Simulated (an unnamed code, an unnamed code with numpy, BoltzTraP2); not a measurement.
## NaCuCl2 (invented, alpha-NaFeO2 type): deformation potentials from strained cells

What does a small strain do to the gap and valleys of NaCuCl2 (invented, alpha-NaFeO2 type)? The cell was relaxed beforehand at this level; its volume lies 7.1 % under that of the starting entry.

Program: the unnamed code. Level of theory: DFT PBEsol, scalar-relativistic, plane waves, PAW. Results are calculated unless marked as measured.

Report form: the programs' logs are mostly left out.

## (1) The starting structure

It takes space group R-3m (No. 166, trigonal). Conventional cell: a = 3.752 Å, b = 3.752 Å, c = 18.112 Å, α = 90.00°, β = 90.00°, γ = 120.00°. Na has 6 Cl at 2.76 Å nearest. Cu has 6 Cl at 2.53 Å nearest. Cl has 3 Cu at 2.53 Å and 3 Na at 2.76 Å nearest. Farther neighbours and most contacts between anions are not listed.

Structure file:

```cif
data_structure
_symmetry_space_group_name_H-M 'P 1'
_symmetry_Int_Tables_number 1
_cell_length_a 6.4144
_cell_length_b 6.4144
_cell_length_c 6.4144
_cell_angle_alpha 34.014
_cell_angle_beta 34.014
_cell_angle_gamma 34.014
_cell_volume 73.62
loop_
_atom_site_label
_atom_site_type_symbol
_atom_site_fract_x
_atom_site_fract_y
_atom_site_fract_z
_atom_site_occupancy
Na1 Na 0.00000 0.00000 0.00000 1
Cu2 Cu 0.50000 0.50000 0.50000 1
Cl3 Cl 0.23915 0.23915 0.23915 1
Cl4 Cl 0.76085 0.76085 0.76085 1
```

## (2) Tight relaxation

The runs that follow take small differences, which need a base closer to rest than an ordinary relaxation gives.

Contents of input.yaml:

```yaml
crystal:
  lattice:
    - [1.8761565768, 1.0831996657, 6.0374729318]
    - [-1.8761565768, 1.0831996657, 6.0374729318]
    - [0.0, -2.1663988483, 6.0374730185]
  atoms:
    - { symbol: Na, position: [1.0, 0.0, 0.0] }
    - { symbol: Cu, position: [0.5, 0.5, 0.5] }
    - { symbol: Cl, position: [0.2391473185, 0.2391473185, 0.2391473185] }
    - { symbol: Cl, position: [0.7608526815, 0.7608526815, 0.7608526815] }
kpoints:
  mp_grid: { grid: [9, 9, 9] }
hamiltonian:
  xc: pbesol
scf:
  occupations: { method: fixed }
output:
  forces: true
  stress: true
  eigenvalues: true
relax:
  adjacent_minimum: "off"
  f_tol: 0.001
  max_steps: 60
  cell: { stress_tol: 0.01 }
```

Started as:

```console
$ dft run input.yaml --threads 2 --pin off --max-ram 5120MiB --backend cpu --events-out ev --progress --plain --runs-dir out
```

Elapsed: 5.3 s, on 2 threads of AMD EPYC 9R45, shared host; peak memory 0.52 GiB; 10 s of CPU time.

The steps of the relaxation:

```csv
step,energy less that of the first step (eV),largest force component (eV/Å),pressure (GPa),volume (Å³)
1,0.0000,0.0005,-0.03,73.62
2,0.0000,0.0009,-0.01,73.59
3,0.0000,0.0006,0.00,73.57
4*,0.0000,0.0006,0.00,73.57
```

Relaxation steps marked * repeat the geometry before them on a plane-wave basis chosen anew for their cell, so energy and pressure can jump there.

The run keeps the 12 symmetry operations that it works with, so distortions that break them were not tested.

```
conventional cell, symmetrised  before   after  change
                         a (Å)   3.752   3.750  -0.1 %
                         b (Å)   3.752   3.750  -0.1 %
                         c (Å)  18.112  18.122  +0.1 %
              volume (Å³/atom)   18.40   18.39  -0.1 %
```

The relaxed structure:

```xyz
4
Lattice="1.8750 1.0825 6.0407 -1.8750 1.0825 6.0407 0.0000 -2.1651 6.0407" Properties=species:S:1:pos:R:3 pbc="T T T"
Na    1.8750    1.0825    6.0407
Cu    0.0000    0.0000    9.0611
Cl    0.0000    0.0000    4.3341
Cl    0.0000    0.0000   13.7882
```

Numbers from this step:

* free energy: -10190.1758 eV
* pressure: 0.004377 GPa
* energy per atom: -2547.5439 eV
* volume per atom: 18.39 Å³
* VBM k: 0.4444, 0.4444, 0.4444
* CBM k: 0, 0, 0
* gap on the ground-state mesh: 1.490 eV
* direct gap on the ground-state mesh: 1.532 eV

The cell shrank by 0.1 % in volume.

## (3) Effective masses

Central differences along 13 directions give the curvature at each extremum. Two step lengths are used, which the caption names.

Contents of input.yaml:

```yaml
crystal:
  lattice:
    - [1.875000926, 1.0825324505, 6.0407495357]
    - [-1.875000926, 1.0825324505, 6.0407495357]
    - [0.0, -2.1650644175, 6.0407496224]
  atoms:
    - { symbol: Na, position: [1.0, 0.0, 0.0] }
    - { symbol: Cu, position: [0.5, 0.5, 0.5] }
    - { symbol: Cl, position: [0.2391567702, 0.2391567702, 0.2391567702] }
    - { symbol: Cl, position: [0.7608432298, 0.7608432298, 0.7608432298] }
kpoints:
  mp_grid: { grid: [9, 9, 9] }
hamiltonian:
  xc: pbesol
scf:
  occupations: { method: gaussian, width: 0.01 }
  n_extra_bands: 10
output:
  eigenvalues: true
  eigenstates:
    kpoints:
      - [0.0, 0.0, 0.0]
      - [0.002387325, -0.002387325, 0.0]
      - [0.001378323, 0.001378323, -0.002756646]
      - [0.007691321, 0.007691321, 0.007691321]
      - [0.002662716, -0.000713472, -0.001949243]
      - [0.000713472, -0.002662716, 0.001949243]
      - [0.007126679, 0.003750491, 0.005438585]
      - [-0.003750491, -0.007126679, -0.005438585]
      [... 151 more points cut here ...]
checkpoint:
  read: start.run
  write: ck
  compress: false
  write_wavefunctions: false
  write_every: 100000
```

It took 2.5 s on 2 threads; peak memory 0.5 GiB.

This step gave:

```yaml
gap: 1.488 eV
least_direct_gap_at_the_extrema: 1.532 eV
```

Principal masses from central differences at 0.008 and 0.03 1/Å; none where several bands meet, where no mass tensor could be fitted or where the gap at the point is too small for a parabola. Band extrema:

```csv
band,point,k1,k2,k3,valleys in the zone,degeneracy,E - E_VBM (eV),direct gap there (eV),m1 (m_e),m2 (m_e),m3 (m_e),DOS mass of one valley (m_e),conductivity mass (m_e),non-parabolicity (1/eV)
conduction,Γ,0,0,0,1,1,1.488,1.532,0.324,0.324,0.336,0.328,0.328,-
valence,T,-0.5,-0.5,-0.5,1,2,0,2.991,-,-,-,-,-,-
valence,F,0,-0.5,-0.5,3,2,-0.0381,2.833,-,-,-,-,-,-
```

The refined gap is 1.488 eV, within a few meV of the value on the ground-state mesh.

## (4) Strained cell: uniform, +0.5 %

Uniform scaling of the cell gives the volume potentials and the stiffness against it.

The cell differs from the one that the last finished run ended in (a 6.417 → 6.449 Å, b 6.417 → 6.449 Å, c 6.417 → 6.449 Å).

Contents of input.yaml:

```yaml
crystal:
  lattice:
    - [1.8843759306, 1.0879451127, 6.0709532834]
    - [-1.8843759306, 1.0879451127, 6.0709532834]
    - [0.0, -2.1758897396, 6.0709533705]
  atoms:
    - { symbol: Na, position: [1.0, 0.0, 0.0] }
    - { symbol: Cu, position: [0.5, 0.5, 0.5] }
    - { symbol: Cl, position: [0.2391567702, 0.2391567702, 0.2391567702] }
    - { symbol: Cl, position: [0.7608432298, 0.7608432298, 0.7608432298] }
kpoints:
  mp_grid: { grid: [9, 9, 9] }
hamiltonian:
  xc: pbesol
scf:
  occupations: { method: gaussian, width: 0.01 }
  n_extra_bands: 8
output:
  forces: true
  stress: true
  eigenvalues: true
  eigenstates: { kpoints: [[0.0, 0.0, 0.0], [0.5, 0.5, 0.5]] }
  write_potential: true
  volumetric_format: npy
relax:
  adjacent_minimum: "off"
  f_tol: 0.002
  max_steps: 30
```

Elapsed: 4.3 s, on 2 threads; peak memory 0.52 GiB; 8.3 s of CPU time.

No atom moved by 0.005 Å in the relaxation.

From the run's Fermi level; bands 1 to 21 are filled. Levels at the listed points:

```csv
k1,k2,k3,band 19 (eV),band 20 (eV),band 21 (eV),band 22 (eV),band 23 (eV),band 24 (eV)
0,0,0,-1.52,-0.7547,-0.7547,0.7149,2.929,6.089
0.5,0.5,0.5,-1.542,-0.7138,-0.7138,2.205,2.759,5.063
```

The pressure is -0.64 GPa.

## (5) Strained cell: uniform, -0.5 %

The same strain reversed: the difference of the two runs gives the linear term.

The cell differs from the one that the last finished run ended in (a 6.449 → 6.385 Å, b 6.449 → 6.385 Å, c 6.449 → 6.385 Å).

Changes to input.yaml since step 4:

```diff
@@ -2,5 +2,5 @@
   lattice:
-    - [1.8843759306, 1.0879451127, 6.0709532834]
-    - [-1.8843759306, 1.0879451127, 6.0709532834]
-    - [0.0, -2.1758897396, 6.0709533705]
+    - [1.8656259213, 1.0771197882, 6.0105457881]
+    - [-1.8656259213, 1.0771197882, 6.0105457881]
+    - [0.0, -2.1542390954, 6.0105458743]
   atoms:
```

Run time: 4.3 s. Hardware: 2 threads; peak memory 0.52 GiB; 8.2 s of CPU time.

No atom moved by 0.005 Å in the relaxation.

From the run's Fermi level; bands 1 to 21 are filled. Levels at the listed points:

```
 k1   k2   k3  band 19 (eV)  band 20 (eV)  band 21 (eV)  band 22 (eV)  band 23 (eV)  band 24 (eV)
  0    0    0        -1.622       -0.8217       -0.8217        0.7762          2.88         6.057
0.5  0.5  0.5        -1.643       -0.7749       -0.7749         2.289         2.793         5.108
```

The pressure is 0.70 GPa.

## (6) Strained cell: along x, +0.5 %

A stretch along x gives the potentials and stresses for that axis.

Changes to input.yaml since step 5:

```diff
@@ -2,5 +2,5 @@
   lattice:
-    - [1.8656259213, 1.0771197882, 6.0105457881]
-    - [-1.8656259213, 1.0771197882, 6.0105457881]
-    - [0.0, -2.1542390954, 6.0105458743]
+    - [1.8843759306, 1.0825324505, 6.0407495357]
+    - [-1.8843759306, 1.0825324505, 6.0407495357]
+    - [0.0, -2.1650644175, 6.0407496224]
   atoms:
```

It took 13 s on 2 threads; peak memory 0.67 GiB; 25 s of CPU time.

Step by step:

```
step  energy less that of the first step (eV)  largest force component (eV/Å)
   1                                   0.0000                          0.0110
   2                                   0.0000                          0.0099
   3                                  -0.0001                          0.0062
   4                                  -0.0002                          0.0007
```

The run keeps the 4 symmetry operations that it works with, so distortions that break them were not tested.

The atoms that moved most (Å):

| atom | dx | dy | dz | length |
| --- | --- | --- | --- | --- |
| Cl4 | 0.000 | -0.013 | 0.001 | 0.013 |
| Cl3 | 0.000 | 0.013 | -0.001 | 0.013 |

The relaxed structure:

```cif
data_structure
_symmetry_space_group_name_H-M 'P 1'
_symmetry_Int_Tables_number 1
_cell_length_a 6.4198
_cell_length_b 6.4198
_cell_length_c 6.4170
_cell_angle_alpha 34.015
_cell_angle_beta 34.015
_cell_angle_gamma 34.138
_cell_volume 73.94
loop_
_atom_site_label
_atom_site_type_symbol
_atom_site_fract_x
_atom_site_fract_y
_atom_site_fract_z
_atom_site_occupancy
Na1 Na 0.00000 0.00000 0.00000 1
Cu2 Cu 0.50000 0.50000 0.50000 1
Cl3 Cl 0.24102 0.24102 0.23521 1
Cl4 Cl 0.75898 0.75898 0.76479 1
```

From the run's Fermi level; bands 1 to 21 are filled. Levels at the listed points:

```
 k1   k2   k3  band 19 (eV)  band 20 (eV)  band 21 (eV)  band 22 (eV)  band 23 (eV)  band 24 (eV)
  0    0    0         -1.56       -0.7976       -0.7719        0.7284         2.898         6.016
0.5  0.5  0.5        -1.583       -0.7561       -0.7271         2.223         2.764         5.085
```

From the first step to the last the energy fell by 0.000 eV, and the largest move was 0.013 Å (Cl4 and 1 other atom alike).

## (7) Strained cell: along x, -0.5 %

The opposite sign, so that central differences cancel the even orders.

Changes to input.yaml since step 6:

```diff
@@ -2,4 +2,4 @@
   lattice:
-    - [1.8843759306, 1.0825324505, 6.0407495357]
-    - [-1.8843759306, 1.0825324505, 6.0407495357]
+    - [1.8656259213, 1.0825324505, 6.0407495357]
+    - [-1.8656259213, 1.0825324505, 6.0407495357]
     - [0.0, -2.1650644175, 6.0407496224]
```

Wall time 13 s (2 threads); peak memory 0.67 GiB.

Step by step:

```
step  energy less that of the first step (eV)  largest force component (eV/Å)
   1                                   0.0000                          0.0107
   2                                   0.0000                          0.0095
   3                                  -0.0001                          0.0055
   4                                  -0.0001                          0.0004
```

The run keeps the 4 symmetry operations that it works with, so distortions that break them were not tested.

The atoms that moved most (Å):

```csv
atom,dx,dy,dz,length
Cl3,0.000,-0.011,0.002,0.011
Cl4,0.000,0.011,-0.002,0.011
```

Final coordinates:

```xyz
4
Lattice="1.8656 1.0825 6.0407 -1.8656 1.0825 6.0407 0.0000 -2.1651 6.0407" Properties=species:S:1:pos:R:3 pbc="T T T"
Na    1.8656    1.0825    6.0407
Cu    0.0000    0.0000    9.0611
Cl    0.0000   -0.0107    4.3357
Cl    0.0000    0.0107   13.7866
```

From the run's Fermi level; bands 1 to 21 are filled. Levels at the listed points:

```csv
k1,k2,k3,band 19 (eV),band 20 (eV),band 21 (eV),band 22 (eV),band 23 (eV),band 24 (eV)
0,0,0,-1.594,-0.8174,-0.7932,0.7486,2.897,6.035
0.5,0.5,0.5,-1.615,-0.7741,-0.7473,2.258,2.776,5.069
```

From the first step to the last the energy fell by 0.000 eV, and the largest move was 0.011 Å (Cl3 and 1 other atom alike).

## (8) Strained cell: along z, +0.5 %

A stretch along z gives the potentials and stresses for that axis.

The cell differs from the one that the last finished run ended in (a 6.414 → 6.445 Å, b 6.414 → 6.445 Å, c 6.417 → 6.445 Å).

Changes to input.yaml since step 7:

```diff
@@ -2,5 +2,5 @@
   lattice:
-    - [1.8656259213, 1.0825324505, 6.0407495357]
-    - [-1.8656259213, 1.0825324505, 6.0407495357]
-    - [0.0, -2.1650644175, 6.0407496224]
+    - [1.875000926, 1.0825324505, 6.0709532834]
+    - [-1.875000926, 1.0825324505, 6.0709532834]
+    - [0.0, -2.1650644175, 6.0709533705]
   atoms:
```

Elapsed: 3.1 s, on 2 threads; peak memory 0.49 GiB; 6 s of CPU time.

From the run's Fermi level; bands 1 to 21 are filled. Levels at the listed points:

```csv
k1,k2,k3,band 19 (eV),band 20 (eV),band 21 (eV),band 22 (eV),band 23 (eV),band 24 (eV)
0,0,0,-1.552,-0.7754,-0.7754,0.7342,2.928,6.106
0.5,0.5,0.5,-1.572,-0.733,-0.733,2.239,2.772,5.048
```

## (9) Strained cell: along z, -0.5 %

The cell differs from the one that the last finished run ended in (a 6.445 → 6.389 Å, b 6.445 → 6.389 Å, c 6.445 → 6.389 Å, α 33.8 → 34.1°, β 33.8 → 34.1°, γ 33.8 → 34.1°).

Changes to input.yaml since step 8:

```diff
@@ -2,5 +2,5 @@
   lattice:
-    - [1.875000926, 1.0825324505, 6.0709532834]
-    - [-1.875000926, 1.0825324505, 6.0709532834]
-    - [0.0, -2.1650644175, 6.0709533705]
+    - [1.875000926, 1.0825324505, 6.0105457881]
+    - [-1.875000926, 1.0825324505, 6.0105457881]
+    - [0.0, -2.1650644175, 6.0105458743]
   atoms:
```

Wall time 4.2 s (2 threads); peak memory 0.52 GiB.

From the run's Fermi level; bands 1 to 21 are filled. Levels at the listed points:

```csv
k1,k2,k3,band 19 (eV),band 20 (eV),band 21 (eV),band 22 (eV),band 23 (eV),band 24 (eV)
0,0,0,-1.587,-0.7998,-0.7998,0.7557,2.882,6.041
0.5,0.5,0.5,-1.611,-0.7545,-0.7545,2.255,2.782,5.125
```

## (10) Deformation potentials

Levels of different cells share no zero. Differences between bands need none; single edges are taken against a deep semicore band.

This step: DFT PBEsol, scalar-relativistic, plane waves, PAW (unnamed code with numpy post-processing).

This step gave:

```yaml
modulus_for_uniform_scaling_voigt: 44.5 GPa
conduction_volume_potential: -5.424 eV, from the deepest semicore band
valence_volume_potential: -1.344 eV, from the deepest semicore band
longitudinal_constants: 43.7, 43.7, 62.9 GPa, along x, y and z of the run's Cartesian frame, ions relaxed
effective_acoustic_potentials: 5.63, 2.5 eV, electrons and holes, as the scattering model takes them: the volume part, with a shear part where a uniaxial potential or b and d were obtained; below cubic symmetry the r.m.s. over the strain directions that were run, each counted once
bulk_modulus: 44.3 GPa
volume_deformation_potential_of_the_gap: -4.08 eV, dE_gap/dlnV
pressure_coefficient_of_the_gap: 92.5 meV/GPa
```

Central differences at +-0.005; hydro per unit volume strain; mean over a degenerate set; potential at the nuclei: smooth potential under a Gaussian of 0.2 Å, mean over atoms; neither reference gives absolute potentials. Deformation, by row:

```
strain        band  point  kx (Å⁻¹)  ky (Å⁻¹)  kz (Å⁻¹)  dE/d(strain), from the electrostatic potential at the nuclei (eV)  the same from the deepest semicore band (eV)  lowest branch less the mean (eV)  highest branch less the mean (eV)
 hydro  conduction      Γ         0         0         0                                                                  -                                        -5.424                                 -                                  -
 hydro     valence      T         0         0     -0.52                                                                  -                                        -1.344                                 0                                  0
    xx  conduction      Γ         0         0         0                                                                  -                                        -5.033                                 -                                  -
    xx     valence      T         0         0     -0.52                                                                  -                                        -1.096                             -2.79                               2.79
    zz  conduction      Γ         0         0         0                                                                  -                                        -6.167                                 -                                  -
    zz     valence      T         0         0     -0.52                                                                  -                                        -1.864                                 0                                  0
```

One per cent more volume, by uniform scaling, moves the gap of 1.49 eV by -41 meV.

## (11) What came out

```json
{
 "modulus for uniform scaling (Voigt)": "44.5 GPa",
 "conduction volume potential": "-5.424 eV, from the deepest semicore band",
 "valence volume potential": "-1.344 eV, from the deepest semicore band",
 "longitudinal constants": "43.7, 43.7, 62.9 GPa, along x, y and z of the run's Cartesian frame, ions relaxed",
 "effective acoustic potentials": "5.63, 2.5 eV, electrons and holes, as the scattering model takes them: the volume part, with a shear part where a uniaxial potential or b and d were obtained; below cubic symmetry the r.m.s. over the strain directions that were run, each counted once",
 "bulk modulus": "44.3 GPa",
 "volume deformation potential of the gap": "-4.08 eV, dE_gap/dlnV",
 "pressure coefficient of the gap": "92.5 meV/GPa"
}
```

In words: The gap changes by -4.08 eV per unit of uniform volume strain, and by 92 meV per GPa of hydrostatic pressure. Uniform shrinking of the cell opens the gap. Differences between bands need no reference. Shifts of a single edge depend on the reference, and the one used here is not absolute. The structure was built on a prototype and is not known to exist; its stability against other structures was not tested. An elastic constant combination is negative: this structure is mechanically unstable.

[Launcher and loader lines and one remark on files are left out of these logs.]

[Logs are printed without paths, hosts, clocks, repeated set-up lines and the standing remarks that a program may print on its own settings, such as how far it seeks lower states.]

[Hosts, paths, dates, database ids (printed as entryN), source tags and the programs' standing remarks are cut or masked in the printed files.]
